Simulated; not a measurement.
## Current across vacuum gaps: Li(110) / 3.5 Å vacuum / Li(110) and others

Aim: how fast does the conductance fall with the vacuum gap, starting from Li(110) / 3.5 Å vacuum / Li(110)?

Main program and level: unnamed code; plane-wave DFT, LDA, PAW files; density and current solved under bias between two reservoirs (Landauer), atoms on ideal sites.

Report form: the programs' logs are mostly left out.

### Step 1. The structure

The cell holds 20 atoms: 20 Li. Cell: a = 3.040 Å, b = 3.040 Å, c = 62.175 Å, α = 90.0°, β = 90.0°, γ = 109.5°. It derives from Li. Regions: left lead, 10 atoms (10 Li); right lead, 10 atoms (10 Li). Vacuum lies along c.

### Step 2. The sweep at 3.5 Å

The density is solved on a 7×7 mesh with one point along the slab's normal, since vacuum closes the cell; the transmission takes a finer 14×14 mesh, because tunnelling weighs small parts of the zone. The current is taken at 300 K, and the energy step of 0.036 eV resolves that Fermi function; the density is filled with the wider smearing of 0.1 eV, which the coarser mesh needs. The outer part of each lead acts as a reservoir.

The input, input.yaml:

```yaml
crystal:
  lattice:
    - [1.755, -2.481944802, 0.0]
    - [1.755, 2.481944802, 0.0]
    - [0.0, 0.0, 62.1750064354]
  atoms:
    - { symbol: Li, position: [0.0, 0.0, 0.1125854327] }
    - { symbol: Li, position: [0.5, 0.5, 0.1525041226] }
    - { symbol: Li, position: [0.0, 0.0, 0.1924228125] }
    - { symbol: Li, position: [0.5, 0.5, 0.2323415024] }
    - { symbol: Li, position: [0.0, 0.0, 0.2722601923] }
    - { symbol: Li, position: [0.5, 0.5, 0.3121788822] }
    - { symbol: Li, position: [0.0, 0.0, 0.3520975721] }
    - { symbol: Li, position: [0.5, 0.5, 0.392016262] }
    - { symbol: Li, position: [0.0, 0.0, 0.4319349519] }
    - { symbol: Li, position: [0.5, 0.5, 0.4718536418] }
    - { symbol: Li, position: [0.5, 0.5, 0.5281463582] }
    - { symbol: Li, position: [0.0, 0.0, 0.5680650481] }
    - { symbol: Li, position: [0.5, 0.5, 0.607983738] }
    - { symbol: Li, position: [0.0, 0.0, 0.6479024279] }
    - { symbol: Li, position: [0.5, 0.5, 0.6878211178] }
    - { symbol: Li, position: [0.0, 0.0, 0.7277398077] }
    - { symbol: Li, position: [0.5, 0.5, 0.7676584976] }
    - { symbol: Li, position: [0.0, 0.0, 0.8075771875] }
    - { symbol: Li, position: [0.5, 0.5, 0.8474958774] }
    - { symbol: Li, position: [0.0, 0.0, 0.8874145673] }
kpoints:
  mp_grid: { grid: [7, 7, 1] }
hamiltonian:
  xc: lda
scf:
  occupations: { method: fermi_dirac, width: 0.1 }
  max_iter: 80
output:
  current_voltage:
    leads: [[4, 6], [14, 16]]
    bias: [0.25, 0.5, 1.0]
    kmesh: [14, 14]
    de: 0.036
    electrode_ends: [9, 10]
  write_potential: true
  write_density: true
  volumetric_format: npy
  elf: true
```

On the command line:

```console
> dft run input.yaml --threads 8 --pin off --max-ram 14336MiB --backend cpu --events-out ev --progress --plain --runs-dir out
```

Wall time 2.1 min (8 threads of Intel Xeon Platinum 8488C (Sapphire Rapids), shared host); peak memory 3 GiB; 13 min of CPU time.

This step gave:

```yaml
free_energy: -4031.9519 eV
energy_at_zero_smearing: -4031.7905 eV
fermi_energy: -0.03383 eV
conductance_at_0_v: 5.70e14 S/m²
conductance_at_0_v_per_cell: 0.6410 G₀
current_at_0p25_v: 1.23e-5 A
voltage_drop_at_0p25_v: 0.09753 V
current_at_0p5_v: 2.40e-5 A
voltage_drop_at_0p5_v: 0.1995 V
current_at_1_v: 4.51e-5 A
voltage_drop_at_1_v: 0.4179 V
cell_area: 8.712 Å²
i_v_at_the_lowest_positive_bias_per_cell: 0.6328 G₀
```

Cell area 8.712 Å². Table of current through one cell, I by bias:

| bias (V) | current through one cell, I (μA) |
| --- | --- |
| 0.000 | 0 |
| 0.250 | 12.3 |
| 0.500 | 24.0 |
| 1.000 | 45.1 |

Curves for up to five of the biases; the window between the two Fermi levels is ±V/2. Transmission per spin, zone mean against energy, zero at the mean Fermi level; read off at these points:

| energy (eV) | 0 V | 0.25 V | 0.5 V | 1 V |
| --- | --- | --- | --- | --- |
| -0.792 | - | - | - | 0.416 |
| -0.720 | - | - | - | 0.428 |
| -0.648 | - | - | - | 0.470 |
| -0.540 | - | - | 0.498 | 0.490 |
| -0.468 | - | - | 0.514 | 0.507 |
| -0.396 | - | 0.527 | 0.526 | 0.508 |
| -0.324 | - | 0.544 | 0.542 | 0.535 |
| -0.252 | 0.568 | 0.550 | 0.542 | 0.537 |
| -0.144 | 0.601 | 0.600 | 0.582 | 0.552 |
| -0.072 | 0.620 | 0.605 | 0.611 | 0.588 |
| 0.000 | 0.648 | 0.632 | 0.622 | 0.613 |
| 0.072 | 0.659 | 0.658 | 0.646 | 0.609 |
| 0.144 | 0.670 | 0.667 | 0.658 | 0.625 |
| 0.252 | 0.676 | 0.671 | 0.660 | 0.631 |
| 0.324 | - | 0.669 | 0.646 | 0.612 |
| 0.396 | - | 0.656 | 0.651 | 0.626 |
| 0.468 | - | - | 0.648 | 0.604 |
| 0.540 | - | - | 0.629 | 0.590 |
| 0.648 | - | - | - | 0.586 |
| 0.720 | - | - | - | 0.562 |
| 0.792 | - | - | - | 0.540 |

The open channels of the leads at 0 V, zone mean by energy, zero at the Fermi level:

| energy (eV) | channels left | channels right |
| --- | --- | --- |
| -0.288 | 0.770 | 0.770 |
| -0.252 | 0.801 | 0.801 |
| -0.216 | 0.821 | 0.821 |
| -0.180 | 0.821 | 0.821 |
| -0.144 | 0.821 | 0.821 |
| -0.108 | 0.821 | 0.821 |
| -0.072 | 0.821 | 0.821 |
| -0.036 | 0.862 | 0.862 |
| 0.000 | 0.883 | 0.883 |
| 0.036 | 0.883 | 0.883 |
| 0.072 | 0.883 | 0.883 |
| 0.108 | 0.883 | 0.883 |
| 0.144 | 0.883 | 0.883 |
| 0.180 | 0.903 | 0.903 |
| 0.216 | 0.903 | 0.903 |
| 0.252 | 0.883 | 0.883 |
| 0.288 | 0.862 | 0.862 |

Table of Hartree potential energy less that at 0 V, planar mean by z:

| z (Å) | 0.25 V (eV) | 0.5 V (eV) | 1 V (eV) |
| --- | --- | --- | --- |
| 0 | 2.7e-4 | 0.00118 | 0.00226 |
| 2 | 0.0499 | 0.101 | 0.205 |
| 4 | 0.0978 | 0.197 | 0.398 |
| 6 | 0.126 | 0.253 | 0.507 |
| 8 | 0.124 | 0.247 | 0.490 |
| 10 | 0.120 | 0.239 | 0.478 |
| 12 | 0.110 | 0.222 | 0.445 |
| 14 | 0.0951 | 0.190 | 0.384 |
| 16 | 0.0711 | 0.144 | 0.295 |
| 18 | 0.0571 | 0.115 | 0.240 |
| 20 | 0.0519 | 0.106 | 0.222 |
| 22 | 0.0500 | 0.0992 | 0.200 |
| 24 | 0.0555 | 0.108 | 0.213 |
| 26 | 0.0528 | 0.108 | 0.223 |
| 28 | 0.0497 | 0.102 | 0.203 |
| 30 | 0.0433 | 0.0883 | 0.165 |
| 32 | -0.0384 | -0.0723 | -0.115 |
| 34 | -0.0498 | -0.0925 | -0.156 |
| 36 | -0.0515 | -0.0994 | -0.167 |
| 38 | -0.0625 | -0.132 | -0.268 |
| 40 | -0.0528 | -0.111 | -0.232 |
| 42 | -0.0459 | -0.0908 | -0.186 |
| 44 | -0.0517 | -0.107 | -0.227 |
| 46 | -0.0743 | -0.152 | -0.330 |
| 48 | -0.0935 | -0.190 | -0.399 |
| 50 | -0.109 | -0.220 | -0.451 |
| 52 | -0.118 | -0.237 | -0.481 |
| 54 | -0.123 | -0.247 | -0.503 |
| 56 | -0.126 | -0.254 | -0.513 |
| 58 | -0.101 | -0.203 | -0.412 |
| 60 | -0.0536 | -0.107 | -0.218 |
| 62 | -0.00407 | -0.00757 | -0.0155 |

Electrostatic potential energy in the ca plane at fractional y = 0.000, with atoms of Li within 0.2 Å of it. With pseudopotentials it is smooth inside the atoms' cores, unlike the true potential.

Values in eV, 5 rows by 16 columns, each cell a mean:
```
 -4 -19   0   2   2  -5 -19   0   2   2  -6 -19   0   3   3   3
  1  -1   2   2   2   1  -1   2   2   2   1  -2   1   3   3   3
  2   1   2   2   2   2   1   3   2   2   2   1   2   3   3   3
  0  -5   1   2   2   0  -5   2   2   2   0  -5   1   3   3   3
 -6 -24  -1   3   2  -7 -23   0   3   2  -8 -23  -1   3   3   3
```
Columns run along c (16.0 Å, from fractional 0.71 to 0.97 of the cell; values clipped at the 3rd and 97th percentile), rows up along a (3.0 Å). Atoms in or near the plane, at fractional coordinates: Li at (0.73, 0.00), Li at (0.81, 0.00), Li at (0.89, 0.00).

Valence density in the ca plane at fractional y = 0.000, with atoms of Li within 0.2 Å of it. It is the smooth field of the valence electrons, not physical close to the nuclei.

Values in e/Å³, 5 rows by 16 columns, each cell a mean:
```
0.1 1.8 0.1 0.0 0.0 0.2 1.8 0.1 0.0 0.0 0.2 1.7 0.0 0.0 0.0 0.0
0.0 0.1 0.0 0.0 0.0 0.1 0.1 0.0 0.0 0.0 0.1 0.1 0.0 0.0 0.0 0.0
0.0 0.0 0.0 0.1 0.1 0.0 0.0 0.1 0.0 0.0 0.1 0.0 0.0 0.0 0.0 0.0
0.1 0.1 0.0 0.0 0.0 0.1 0.1 0.0 0.0 0.0 0.1 0.1 0.0 0.0 0.0 0.0
0.2 3.4 0.1 0.0 0.0 0.3 3.4 0.1 0.0 0.0 0.4 3.3 0.0 0.0 0.0 0.0
```
Columns run along c (16.0 Å, from fractional 0.71 to 0.97 of the cell), rows up along a (3.0 Å). Atoms in or near the plane, at fractional coordinates: Li at (0.73, 0.00), Li at (0.81, 0.00), Li at (0.89, 0.00).

ELF in the ca plane at fractional y = 0.000, with atoms of Li within 0.2 Å of it. It is the smooth field of the valence electrons, not physical close to the nuclei.

Values in units of 1e-1, 5 rows by 16 columns, each cell a mean:
```
2.1 5.3 3.1 6.1 6.1 2.1 5.2 3.4 6.1 5.5 2.0 5.3 1.1 1.5 0.4 0.0
4.3 1.7 5.3 5.7 6.0 4.1 1.7 5.5 5.7 5.6 4.5 2.1 4.0 2.1 0.4 0.1
5.9 4.6 6.2 5.6 6.0 5.9 4.6 6.4 5.6 5.7 6.6 6.1 5.6 2.4 0.5 0.1
3.2 1.0 4.6 5.8 6.1 3.0 1.0 4.8 5.8 5.6 3.1 1.1 2.8 1.9 0.4 0.1
2.3 7.7 2.8 6.2 6.1 2.4 7.4 3.1 6.2 5.5 2.4 7.5 0.8 1.4 0.3 0.0
```
Columns run along c (16.0 Å, from fractional 0.71 to 0.97 of the cell), rows up along a (3.0 Å). Atoms in or near the plane, at fractional coordinates: Li at (0.73, 0.00), Li at (0.81, 0.00), Li at (0.89, 0.00).

I/V at 0.25 V is 0.6328 G0 per cell.

By hand: at 1 V the transmission averages 0.583 per spin between −V/2 and V/2, so I ≈ G0 T V = 7.748×10⁻⁵ S × 0.583 × 1 V = 4.5e-5 A, against 4.5e-5 A from the program's sum.

### Step 3. The sweep at 4.5 Å, gap 4.5 A, plane to plane

The electrodes are moved to 4.5 Å; the physical settings stay.

The cell differs from the one that the last finished run ended in (c 62.175 → 63.175 Å).

The input, input.yaml:

```yaml
crystal:
  lattice:
    - [1.755, -2.481944802, 0.0]
    - [1.755, 2.481944802, 0.0]
    - [0.0, 0.0, 63.1750064354]
  atoms:
    - { symbol: Li, position: [0.0, 0.0, 0.1108033128] }
    - { symbol: Li, position: [0.5, 0.5, 0.150090128] }
    - { symbol: Li, position: [0.0, 0.0, 0.1893769432] }
    - { symbol: Li, position: [0.5, 0.5, 0.2286637584] }
    - { symbol: Li, position: [0.0, 0.0, 0.2679505735] }
    - { symbol: Li, position: [0.5, 0.5, 0.3072373887] }
    - { symbol: Li, position: [0.0, 0.0, 0.3465242039] }
    - { symbol: Li, position: [0.5, 0.5, 0.3858110191] }
    - { symbol: Li, position: [0.0, 0.0, 0.4250978343] }
    - { symbol: Li, position: [0.5, 0.5, 0.4643846495] }
    - { symbol: Li, position: [0.5, 0.5, 0.5356153505] }
    - { symbol: Li, position: [0.0, 0.0, 0.5749021657] }
    - { symbol: Li, position: [0.5, 0.5, 0.6141889809] }
    - { symbol: Li, position: [0.0, 0.0, 0.6534757961] }
    - { symbol: Li, position: [0.5, 0.5, 0.6927626113] }
    - { symbol: Li, position: [0.0, 0.0, 0.7320494265] }
    - { symbol: Li, position: [0.5, 0.5, 0.7713362416] }
    - { symbol: Li, position: [0.0, 0.0, 0.8106230568] }
    - { symbol: Li, position: [0.5, 0.5, 0.849909872] }
    - { symbol: Li, position: [0.0, 0.0, 0.8891966872] }
kpoints:
  mp_grid: { grid: [7, 7, 1] }
hamiltonian:
  xc: lda
scf:
  occupations: { method: fermi_dirac, width: 0.1 }
  max_iter: 80
output:
  current_voltage:
    leads: [[4, 6], [14, 16]]
    bias: [0.25, 0.5, 1.0]
    kmesh: [14, 14]
    de: 0.036
    electrode_ends: [9, 10]
  write_potential: true
  write_density: true
  volumetric_format: npy
```

It took 2.1 min on 8 threads; peak memory 2.9 GiB.

This step gave:

* free energy: -4031.7682 eV
* energy at zero smearing: -4031.6050 eV
* Fermi energy: -0.07316 eV
* conductance at 0 V: 2.99e14 S/m²
* conductance at 0 V per cell: 0.3361 G₀
* current at 0.25 V: 6.45e-6 A
* voltage drop at 0.25 V: 0.1786 V
* current at 0.5 V: 1.25e-5 A
* voltage drop at 0.5 V: 0.3629 V
* current at 1 V: 2.20e-5 A
* voltage drop at 1 V: 0.7514 V
* I/V at the lowest positive bias, per cell: 0.3329 G₀

Cell area 8.712 Å². Table of current through one cell, I by bias:

| bias (V) | current through one cell, I (μA) |
| --- | --- |
| 0.000 | 0 |
| 0.250 | 6.45 |
| 0.500 | 12.5 |
| 1.000 | 22.0 |

I/V at 0.25 V is 0.3329 G0 per cell, against 0.6328 at 3.5 Å.

### Step 4. The sweep at 5.5 Å, gap 5.5 A, plane to plane

The electrodes are moved to 5.5 Å; the physical settings stay.

The cell differs from the one that the last finished run ended in (c 63.175 → 64.175 Å).

input.yaml, the sections that differ from step 3:

```yaml
crystal:
  lattice:
    - [1.755, -2.481944802, 0.0]
    - [1.755, 2.481944802, 0.0]
    - [0.0, 0.0, 64.1750064354]
  atoms:
    - { symbol: Li, position: [0.0, 0.0, 0.1090767323] }
    - { symbol: Li, position: [0.5, 0.5, 0.147751365] }
    - { symbol: Li, position: [0.0, 0.0, 0.1864259977] }
    - { symbol: Li, position: [0.5, 0.5, 0.2251006304] }
    - { symbol: Li, position: [0.0, 0.0, 0.2637752631] }
    - { symbol: Li, position: [0.5, 0.5, 0.3024498958] }
    - { symbol: Li, position: [0.0, 0.0, 0.3411245285] }
    - { symbol: Li, position: [0.5, 0.5, 0.3797991612] }
    - { symbol: Li, position: [0.0, 0.0, 0.4184737939] }
    - { symbol: Li, position: [0.5, 0.5, 0.4571484266] }
    - { symbol: Li, position: [0.5, 0.5, 0.5428515734] }
    - { symbol: Li, position: [0.0, 0.0, 0.5815262061] }
    - { symbol: Li, position: [0.5, 0.5, 0.6202008388] }
    - { symbol: Li, position: [0.0, 0.0, 0.6588754715] }
    - { symbol: Li, position: [0.5, 0.5, 0.6975501042] }
    - { symbol: Li, position: [0.0, 0.0, 0.7362247369] }
    - { symbol: Li, position: [0.5, 0.5, 0.7748993696] }
    - { symbol: Li, position: [0.0, 0.0, 0.8135740023] }
    - { symbol: Li, position: [0.5, 0.5, 0.852248635] }
    - { symbol: Li, position: [0.0, 0.0, 0.8909232677] }
# kpoints, hamiltonian, scf, output: as in step 3
```

The job ended after 2.2 min (8 threads; peak memory 2.9 GiB; 14 min of CPU time).

Numbers from this step:

```
free energy                               : -4031.6707 eV
energy at zero smearing                   : -4031.5060 eV
Fermi energy                              : -0.1162 eV
conductance at 0 V                        : 1.48e14 S/m²
conductance at 0 V per cell               : 0.1662 G₀
current at 0.25 V                         : 3.18e-6 A
voltage drop at 0.25 V                    : 0.2154 V
current at 0.5 V                          : 5.88e-6 A
voltage drop at 0.5 V                     : 0.4347 V
current at 1 V                            : 8.38e-6 A
voltage drop at 1 V                       : 0.8988 V
I/V at the lowest positive bias, per cell : 0.1643 G₀
```

Cell area 8.712 Å². The current through one cell, I by bias:

| bias (V) | current through one cell, I (μA) |
| --- | --- |
| 0.000 | 0 |
| 0.250 | 3.18 |
| 0.500 | 5.88 |
| 1.000 | 8.38 |

I/V at 0.25 V is 0.1643 G0 per cell, against 0.3329 at 4.5 Å.

### Step 5. Gap of 6.5 Å, plane to plane

The gap changes to 6.5 Å.

The cell differs from the one that the last finished run ended in (c 64.175 → 65.175 Å).

input.yaml, the sections that differ from step 4:

```yaml
crystal:
  lattice:
    - [1.755, -2.481944802, 0.0]
    - [1.755, 2.481944802, 0.0]
    - [0.0, 0.0, 65.1750064354]
  atoms:
    - { symbol: Li, position: [0.0, 0.0, 0.1074031348] }
    - { symbol: Li, position: [0.5, 0.5, 0.1454843708] }
    - { symbol: Li, position: [0.0, 0.0, 0.1835656068] }
    - { symbol: Li, position: [0.5, 0.5, 0.2216468428] }
    - { symbol: Li, position: [0.0, 0.0, 0.2597280788] }
    - { symbol: Li, position: [0.5, 0.5, 0.2978093148] }
    - { symbol: Li, position: [0.0, 0.0, 0.3358905508] }
    - { symbol: Li, position: [0.5, 0.5, 0.3739717868] }
    - { symbol: Li, position: [0.0, 0.0, 0.4120530228] }
    - { symbol: Li, position: [0.5, 0.5, 0.4501342589] }
    - { symbol: Li, position: [0.5, 0.5, 0.5498657411] }
    - { symbol: Li, position: [0.0, 0.0, 0.5879469772] }
    - { symbol: Li, position: [0.5, 0.5, 0.6260282132] }
    - { symbol: Li, position: [0.0, 0.0, 0.6641094492] }
    - { symbol: Li, position: [0.5, 0.5, 0.7021906852] }
    - { symbol: Li, position: [0.0, 0.0, 0.7402719212] }
    - { symbol: Li, position: [0.5, 0.5, 0.7783531572] }
    - { symbol: Li, position: [0.0, 0.0, 0.8164343932] }
    - { symbol: Li, position: [0.5, 0.5, 0.8545156292] }
    - { symbol: Li, position: [0.0, 0.0, 0.8925968652] }
# kpoints, hamiltonian, scf, output: as in step 4
```

It took 2.2 min on 8 threads; peak memory 3 GiB.

Numbers from this step:

* free energy: -4031.6323 eV
* energy at zero smearing: -4031.4666 eV
* Fermi energy: -0.1599 eV
* conductance at 0 V: 6.04e13 S/m²
* conductance at 0 V per cell: 0.06788 G₀
* current at 0.25 V: 1.32e-6 A
* voltage drop at 0.25 V: 0.2344 V
* current at 0.5 V: 2.28e-6 A
* voltage drop at 0.5 V: 0.4676 V
* current at 1 V: 2.34e-6 A
* voltage drop at 1 V: 0.9485 V
* I/V at the lowest positive bias, per cell: 0.06830 G₀

Cell area 8.712 Å². Current through one cell, I against bias:

| bias (V) | current through one cell, I (μA) |
| --- | --- |
| 0.000 | 0 |
| 0.250 | 1.32 |
| 0.500 | 2.28 |
| 1.000 | 2.34 |

I/V at 0.25 V is 0.06830 G0 per cell, against 0.1643 at 5.5 Å.

By hand for the two widest gaps: β = ln(0.164/0.0683) / (6.5 − 5.5) Å = 0.878 Å⁻¹, and ħ²β²/8m = 0.9525 eV Å² × β² = 0.734 eV.

### Step 6. Cost and result by level

Times are for 8 threads of Intel Xeon Platinum 8488C (Sapphire Rapids), shared host. Results by setting:

| no. | gap (A, plane to plane) | I/V at the lowest positive bias, per cell (G₀) | current at 0.25 V (A) | current at 0.5 V (A) | time | memory (GiB) |
| --- | --- | --- | --- | --- | --- | --- |
| 1 | 3.5 | 0.6328 | 1.23e-5 | 2.40e-5 | 2.1 min | 3.0 |
| 2 | 4.5 | 0.3329 | 6.45e-6 | 1.25e-5 | 2.1 min | 2.9 |
| 3 | 5.5 | 0.1643 | 3.18e-6 | 5.88e-6 | 2.2 min | 2.9 |
| 4 | 6.5 | 0.06830 | 1.32e-6 | 2.28e-6 | 2.2 min | 3.0 |

The runs together. Transmission per spin at 0 V, zone mean against energy, zero at the Fermi level:

| energy (eV) | 3.5 | 4.5 | 5.5 | 6.5 |
| --- | --- | --- | --- | --- |
| -0.288 | 0.555 | 0.282 | 0.115 | 0.0338 |
| -0.252 | 0.568 | 0.290 | 0.122 | 0.0368 |
| -0.216 | 0.581 | 0.298 | 0.128 | 0.0401 |
| -0.180 | 0.593 | 0.306 | 0.134 | 0.0437 |
| -0.144 | 0.601 | 0.310 | 0.140 | 0.0477 |
| -0.108 | 0.611 | 0.318 | 0.147 | 0.0521 |
| -0.072 | 0.620 | 0.325 | 0.154 | 0.0568 |
| -0.036 | 0.627 | 0.330 | 0.160 | 0.0620 |
| 0.000 | 0.648 | 0.337 | 0.167 | 0.0676 |
| 0.036 | 0.654 | 0.343 | 0.173 | 0.0736 |
| 0.072 | 0.659 | 0.348 | 0.178 | 0.0798 |
| 0.108 | 0.663 | 0.353 | 0.183 | 0.0862 |
| 0.144 | 0.670 | 0.359 | 0.188 | 0.0924 |
| 0.180 | 0.675 | 0.364 | 0.192 | 0.0981 |
| 0.216 | 0.674 | 0.366 | 0.194 | 0.102 |
| 0.252 | 0.676 | 0.364 | 0.194 | 0.104 |
| 0.288 | 0.655 | 0.360 | 0.194 | 0.105 |

### Step 7. Summary of results

| Property | Result |
| --- | --- |
| I/V at 0.25 V, gap 3.5 Å | 0.6328 G0 per cell |
| I/V at 0.25 V, gap 4.5 Å | 0.3329 G0 per cell |
| I/V at 0.25 V, gap 5.5 Å | 0.1643 G0 per cell |
| I/V at 0.25 V, gap 6.5 Å | 0.06830 G0 per cell |
| decay constant β over all gaps | 0.739 Å⁻¹ |
| decay constant β between the two widest gaps | 0.878 Å⁻¹ |
| apparent barrier ħ²β²/8m from the widest gaps | 0.734 eV |

What this shows: Between the two widest gaps the current (at 0.25 V) falls by a factor of 2.4 per ångström (β = 0.88 Å⁻¹), an apparent barrier of 0.73 eV. The gaps are counted from plane to plane of nuclei. Over all gaps β is 0.74 Å⁻¹, lower, since the current saturates towards contact (0.63 G0 per cell at 3.5 Å). An apparent barrier under the work function is expected while the two surface potentials overlap. At 1 V the share of the bias that falls between the cuts in the two leads rises from 42 % at 3.5 Å to 94.9 % at 6.5 Å. On every other k-point the current at 6.5 Å differs by up to 5.0 % (at 1 V), a sign, though no proof, that the mesh serves.

[Logs are printed without paths, hosts, clocks, repeated set-up lines and the standing remarks that a program may print on its own settings, such as how far it seeks lower states.]

[Hosts, paths, dates, database ids (printed as entryN), source tags and the programs' standing remarks are cut or masked in the printed files.]
